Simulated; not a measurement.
## NaGeF3 (model cell, started as cubic perovskite with Ge in the octahedra), mode at q = (0, 0, -0.5) of 225.9i cm⁻¹, pattern of space group no. 11: energy from the parent against largest atomic shift, fitted and tested on a withheld row

System: NaGeF3 (model cell, started as cubic perovskite with Ge in the octahedra), mode at q = (0, 0, -0.5) of 225.9i cm⁻¹, pattern of space group no. 11, 2 Na, 2 Ge and 6 F in the cell. Cell as run: a = 4.341, b = 4.341, c = 8.681 Å, angles 90.0, 90.0, 90.0°, 10 atoms. From the study “NaGeF3 (model cell, started as cubic perovskite with Ge in the octahedra): a soft mode frozen in”.

Method: DFT PBEsol, scalar-relativistic, plane waves, PAW; PAW set soft_1. Settings shared by all rows: cutoff 420 eV. Each path keeps the symmetry of its pattern, so a lower phase may lie along a pattern not tried. The q mesh stands for a supercell only 8.7 Å across, so branches between the solved wavevectors are rough. The starting cell was built on a prototype and not taken from a measurement, so the phase need not exist.

Computed values, one withheld:

```tsv
largest atomic shift (Å)	energy from the parent (meV/atom)
0	0.00
0.04	-0.73
0.08	?
0.14	-7.69
0.22	-14.36
0.32	-12.32
0.45	43.69
```

Fit the rows given and predict the energy from the parent at largest atomic shift = 0.08 Å.

**Law.** Measured from the parent, where it is zero, the energy is expanded in even powers of the amplitude, as for a mode whose two signs are alike. In symbols, E = c2 u² + c4 u⁴ + c6 u⁶, with energy from the parent in meV/atom.

**Fit.** Least squares on 5 rows gives c2 = -453.429, c4 = 3201.79 and c6 = 507.64.

```tsv
largest atomic shift (Å)	computed	fit	computed − fit
0.04	-0.73	-0.717	-0.013
0.14	-7.69	-7.653	-0.037
0.22	-14.36	-14.388	0.028
0.32	-12.32	-12.313	-0.007
0.45	43.69	43.689	0.001
```

The quadratic term is negative, so the parent is unstable along this mode; the fit's minimum lies at u = 0.264 Å, 15.9 meV/atom down.

**Prediction.** At largest atomic shift = 0.08 Å the law predicts -2.771 meV/atom. The computed value is -2.80 meV/atom, 0.029 below the prediction. The row lies between fitted rows, so this is an interpolation. The miss is 1.4 times the rms residual of the fit, 0.022.

Measured cost of this study's runs, whether or not they are used above (PBEsol, NaGeF3, cutoff 420 eV), all on 8 threads of Arm Neoverse V1, shared host:

| run | atoms | k-mesh | q-mesh | runs | wall time |
| --- | --- | --- | --- | --- | --- |
| SCF | 5 | 4×4×4 | – | 1 | 1.1 s |
| cell relaxation | 5 | 6×6×6 | – | 4 | 3.4 to 11 s each |
| cell relaxation | 5 | 8×8×8 | – | 1 | 2.5 s |
| DFPT phonons | 5 | 8×8×8 | – | 1 | 46 s |
| cell relaxation | 5 | 12×12×12 | – | 4 | 4.1 s to 7.1 min each |
| DFPT phonons | 5 | 12×12×12 | – | 1 | 1.9 min |
| DFPT phonons | 5 | 12×12×12 | 2×2×2 | 1 | 3.2 min |
| SCF | 5 | 12×12×12 | – | 22 | 1.8 to 13 s each |
| cell relaxation | 5 | 6×6×4 | – | 1 | 15 s |
| DFPT phonons | 5 | 6×6×4 | – | 1 | 44 s |
| DFPT phonons | 5 | 6×6×6 | – | 2 | 47 to 78 s each |
| SCF | 10 | 6×6×4 | – | 22 | 3 to 11 s each |
| cell relaxation | 10 | 6×6×4 | – | 3 | 18 s to 1.7 min each |
| cell relaxation | 10 | 4×6×6 | – | 1 | 21 s |

[Logs are printed without paths, hosts, clocks, repeated set-up lines and the standing remarks that a program may print on its own settings, such as how far it seeks lower states.]

[Hosts, paths, dates, database ids (printed as entryN), source tags and the programs' standing remarks are cut or masked in the printed files.]
